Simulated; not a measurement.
# Changed inputs in constrained RPA: Rb2MoF6 (started from the K2PtCl6 type) (Fm-3m)

What does U in Rb2MoF6 (started from the K2PtCl6 type) (Fm-3m) depend on besides the window?

Method: constrained RPA on PBEsol, plane waves, PAW.

Report form: the programs' logs are mostly left out.

The structure was built from a prototype and need not be the compound's stable phase.

## 1. Set-up

The structure is cubic, space group Fm-3m (No. 225). The conventional cell has a = 8.660 Å, b = 8.660 Å, c = 8.660 Å, α = 90.00°, β = 90.00°, γ = 90.00°. Nearest to Rb lie 12 F at 3.07 Å. Nearest to Mo lie 6 F at 1.95 Å. Nearest to F lie 1 Mo at 1.95 Å and 4 Rb at 3.07 Å. Farther neighbours and most contacts between anions are not listed.

Structure file:

```cif
data_structure
_symmetry_space_group_name_H-M 'Fm-3m'
_symmetry_Int_Tables_number 225
_cell_length_a 8.6599
_cell_length_b 8.6599
_cell_length_c 8.6599
_cell_angle_alpha 90.000
_cell_angle_beta 90.000
_cell_angle_gamma 90.000
_cell_volume 649.44
loop_
_atom_site_label
_atom_site_type_symbol
_atom_site_symmetry_multiplicity
_atom_site_Wyckoff_symbol
_atom_site_fract_x
_atom_site_fract_y
_atom_site_fract_z
_atom_site_occupancy
Rb1 Rb 8 c 0.75000 0.25000 0.75000 1
Mo1 Mo 4 a 0.00000 0.00000 0.00000 1
F1 F 24 e 0.72534 0.50000 0.00000 1
```

The structure was relaxed with PBEsol. The structure type comes from a generator and need not be one that this composition takes. The structure was generated from a model, not taken from a measurement. The runs that relaxed it are not among those shown. The program's search for lower electronic states was switched off, so nothing shows that the state found is the lowest. The default PAW set here is soft_2. Its files were made with PBE.

## 2. Base: Mo t2g, bands v1 to c2, 4×4×4 mesh, medium accuracy

Constrained RPA screens the interaction with every transition except those inside the target bands, which a later many-body model would treat itself.

Contents of input.yaml:

```yaml
crystal:
  lattice:
    - [4.32995759, 0.0, 4.32995759]
    - [4.32995759, 4.32995759, 0.0]
    - [0.0, 4.32995759, 4.32995759]
  atoms:
    - { symbol: Rb, position: [0.25, 0.25, 0.25] }
    - { symbol: Rb, position: [0.75, 0.75, 0.75] }
    - { symbol: Mo, position: [0.0, 0.0, 0.0] }
    - { symbol: F, position: [0.2253420918, 0.2253420918, 0.7746579082] }
    - { symbol: F, position: [0.7746579082, 0.7746579082, 0.2253420918] }
    - { symbol: F, position: [0.2253420918, 0.7746579082, 0.2253420918] }
    - { symbol: F, position: [0.7746579082, 0.2253420918, 0.7746579082] }
    - { symbol: F, position: [0.7746579082, 0.2253420918, 0.2253420918] }
    - { symbol: F, position: [0.2253420918, 0.7746579082, 0.7746579082] }
kpoints:
  mp_grid: { grid: [8, 8, 8] }
hamiltonian:
  xc: pbesol
scf:
  occupations: { method: gaussian, width: 0.08 }
  n_extra_bands: 19
  max_iter: 150
  lower_state_search: "off"
output:
  crpa:
    kmesh: [4, 4, 4]
    target_bands: [v1, c2]
    projections: [{ species: Mo, l: d, shell: 4, orbitals: [dxz, dyz, dxy] }]
  local_orbitals:
    kmesh: [8, 8, 8]
    orbitals: [{ species: Mo, l: d, shell: 4, orbitals: [dxz, dyz, dxy] }]
    window: { bands: [v1, c2] }
    seedname: lo
```

The run is started by

```bash
> dft run input.yaml --threads 4 --pin off --max-ram 14745MiB --backend cpu --events-out ev --progress --plain --runs-dir out
```

The job ended after 1.8 min (4 threads of Arm Neoverse V1, shared host; peak memory 1.1 GiB).

Numbers from this step:

```
U                                                 : 5.760 eV
U prime (inter-orbital)                           : 5.008 eV
J                                                 : 0.3436 eV
bare V                                            : 12.93 eV
bare J                                            : 0.4714 eV
stated bound on U                                 : 0.02312 eV
U over bare V                                     : 0.4454
electrons in the window                           : 2.000
head of the constrained inverse dielectric matrix : 0.4720
least eigenvalue of the projection's overlap      : 0.7330
target functions                                  : 3
bands in the sums                                 : 78
r.m.s. miss of the model bands                    : 2.05e-5 eV
width of the target bands                         : 0.1501 eV
weight of the projected orbitals in the window    : 0.7437
```

On the Mo t2g shell, screening brings the on-site interaction from 12.9 eV down to U = 5.76 eV.

## 3. Changed: 2×2×2 mesh

input.yaml: that of step 2 with these lines changed.

```diff
@@ -26,9 +26,4 @@
   crpa:
-    kmesh: [4, 4, 4]
+    kmesh: [2, 2, 2]
     target_bands: [v1, c2]
     projections: [{ species: Mo, l: d, shell: 4, orbitals: [dxz, dyz, dxy] }]
-  local_orbitals:
-    kmesh: [8, 8, 8]
-    orbitals: [{ species: Mo, l: d, shell: 4, orbitals: [dxz, dyz, dxy] }]
-    window: { bands: [v1, c2] }
-    seedname: lo
```

Wall time 18 s (4 threads); peak memory 0.8 GiB.

Numbers from this step:

| Quantity | Value |
| --- | --- |
| U | 5.797 eV |
| U prime (inter-orbital) | 5.045 eV |
| J | 0.3436 eV |
| bare V | 13.00 eV |
| bare J | 0.4713 eV |
| stated bound on U | 0.02282 eV |
| U over bare V | 0.4459 |
| electrons in the window | 2.000 |
| head of the constrained inverse dielectric matrix | 0.4706 |
| least eigenvalue of the projection's overlap | 0.7330 |
| target functions | 3 |
| bands in the sums | 78 |
| width of the target bands | 0.1501 eV |
| weight of the projected orbitals in the window | 0.7437 |

On the Mo t2g shell, screening brings the on-site interaction from 13.0 eV down to U = 5.80 eV.

## 4. Changed: sums over states

input.yaml: that of step 3 with these lines changed.

```diff
@@ -26,4 +26,7 @@
   crpa:
-    kmesh: [2, 2, 2]
+    kmesh: [4, 4, 4]
     target_bands: [v1, c2]
     projections: [{ species: Mo, l: d, shell: 4, orbitals: [dxz, dyz, dxy] }]
+    accuracy: sum_over_states
+    n_empty_bands: 37
+    ecut_chi: 136
```

The job ended after 22 s (4 threads; peak memory 0.77 GiB; 84 s of CPU time).

This variant gives U = 6.21 eV against 5.76 eV. It is a finite sum over empty states with no bound on its error and stays out of the table below.

## 5. Changed: accuracy high

input.yaml: that of step 4 with these lines changed.

```diff
@@ -29,4 +29,2 @@
     projections: [{ species: Mo, l: d, shell: 4, orbitals: [dxz, dyz, dxy] }]
-    accuracy: sum_over_states
-    n_empty_bands: 37
-    ecut_chi: 136
+    accuracy: high
```

Elapsed: 3 min, on 4 threads; peak memory 1.2 GiB.

This step gave:

* U: 5.760 eV
* U prime (inter-orbital): 5.008 eV
* J: 0.3438 eV
* bare V: 12.93 eV
* bare J: 0.4714 eV
* stated bound on U: 7.29e-4 eV
* U over bare V: 0.4453
* electrons in the window: 2.000
* head of the constrained inverse dielectric matrix: 0.4720
* least eigenvalue of the projection's overlap: 0.7330
* target functions: 3
* bands in the sums: 78
* width of the target bands: 0.1501 eV
* weight of the projected orbitals in the window: 0.7437

On the Mo t2g shell, screening brings the on-site interaction from 12.9 eV down to U = 5.76 eV.

## 6. Changed: r2SCAN

This step: constrained RPA on r2SCAN, plane waves, PAW.

input.yaml: that of step 5 with these lines changed.

```diff
@@ -18,3 +18,3 @@
 hamiltonian:
-  xc: pbesol
+  xc: r2scan
 scf:
@@ -29,2 +29 @@
     projections: [{ species: Mo, l: d, shell: 4, orbitals: [dxz, dyz, dxy] }]
-    accuracy: high
```

The job ended after 4.9 min (4 threads; peak memory 1.4 GiB; 19 min of CPU time).

Numbers from this step:

```yaml
u: 6.156 eV
u_prime_inter_orbital: 5.369 eV
j: 0.3660 eV
bare_v: 13.28 eV
bare_j: 0.4963 eV
stated_bound_on_u: 0.02190 eV
u_over_bare_v: 0.4634
electrons_in_the_window: 2.000
head_of_the_constrained_inverse_dielectric_matrix: 0.4972
least_eigenvalue_of_the_projection_s_overlap: 0.7456
target_functions: 3
bands_in_the_sums: 78
width_of_the_target_bands: 0.1375 eV
weight_of_the_projected_orbitals_in_the_window: 0.7562
```

On the Mo t2g shell, screening brings the on-site interaction from 13.3 eV down to U = 6.16 eV.

## 7. Changed: volume +3 %

This step: constrained RPA on PBEsol, plane waves, PAW.

The cell differs from the one that the last finished run ended in (a 6.123 → 6.184 Å, b 6.123 → 6.184 Å, c 6.123 → 6.184 Å).

input.yaml: that of step 6 with these lines changed.

```diff
@@ -2,5 +2,5 @@
   lattice:
-    - [4.32995759, 0.0, 4.32995759]
-    - [4.32995759, 4.32995759, 0.0]
-    - [0.0, 4.32995759, 4.32995759]
+    - [4.3728312455, 0.0, 4.3728312455]
+    - [4.3728312455, 4.3728312455, 0.0]
+    - [0.0, 4.3728312455, 4.3728312455]
   atoms:
@@ -18,3 +18,3 @@
 hamiltonian:
-  xc: r2scan
+  xc: pbesol
 scf:
@@ -29 +29,6 @@
     projections: [{ species: Mo, l: d, shell: 4, orbitals: [dxz, dyz, dxy] }]
+  local_orbitals:
+    kmesh: [8, 8, 8]
+    orbitals: [{ species: Mo, l: d, shell: 4, orbitals: [dxz, dyz, dxy] }]
+    window: { bands: [v1, c2] }
+    seedname: lo
```

Run time: 1.9 min. Hardware: 4 threads; peak memory 1.1 GiB; 7.2 min of CPU time.

This step gave:

| Property | Result |
| --- | --- |
| U | 5.767 eV |
| U prime (inter-orbital) | 5.012 eV |
| J | 0.3439 eV |
| bare V | 12.94 eV |
| bare J | 0.4725 eV |
| stated bound on U | 0.02354 eV |
| U over bare V | 0.4456 |
| electrons in the window | 2.000 |
| head of the constrained inverse dielectric matrix | 0.4764 |
| least eigenvalue of the projection's overlap | 0.7362 |
| target functions | 3 |
| bands in the sums | 78 |
| r.m.s. miss of the model bands | 1.94e-5 eV |
| width of the target bands | 0.1363 eV |
| weight of the projected orbitals in the window | 0.7468 |

On the Mo t2g shell, screening brings the on-site interaction from 12.9 eV down to U = 5.77 eV.

## 8. Side by side

Times are wall times on 4 threads of Arm Neoverse V1, shared host, good to a factor of about two.

```
          run  bare V (eV)  U (eV)  J (eV)  bound on U (eV)  width (eV)     time
target window        12.93   5.760   0.344           0.0231        0.15  1.8 min
   2×2×2 mesh        13.00   5.797   0.344           0.0228        0.15     18 s
accuracy high        12.93   5.760   0.344           0.0007        0.15    3 min
       r2SCAN        13.28   6.156   0.366           0.0219        0.14  4.9 min
  volume +3 %        12.94   5.767   0.344           0.0235        0.14  1.9 min
```

## 9. Summary of results

| Item | Value |
| --- | --- |
| target window | U 5.76 eV, J 0.34 eV |
| 2×2×2 mesh | U 5.80 eV, J 0.34 eV |
| accuracy high | U 5.76 eV, J 0.34 eV |
| r2SCAN | U 6.16 eV, J 0.37 eV |
| volume +3 % | U 5.77 eV, J 0.34 eV |

2×2×2 mesh moves U by +0.04 eV (within the solver's bounds, for the mean over orbitals) at 0.16 times the time. Accuracy high moves U by −0.0005 eV (within the solver's bounds, for the mean over orbitals). r2SCAN moves U by +0.40 eV at 2.7 times the time. Volume +3 % moves U by +0.01 eV (within the solver's bounds, for the mean over orbitals). The printed bound covers the solver alone, not the mesh, and no denser mesh than the base was run. The parent state is non-magnetic and the interaction static (zero frequency); U depends on the window and the orbitals, so it belongs to this model alone.

[Paths, hosts, dates, memory and timing lines, banners, echoed tables and standing remarks are left out of the program output.]

[Logs are printed without paths, hosts, clocks, repeated set-up lines and the standing remarks that a program may print on its own settings, such as how far it seeks lower states.]

[Runs of the session that timed out or met a known fault of the program may be left out.]

[Hosts, paths, dates, database ids (printed as entryN), source tags and the programs' standing remarks are cut or masked in the printed files.]
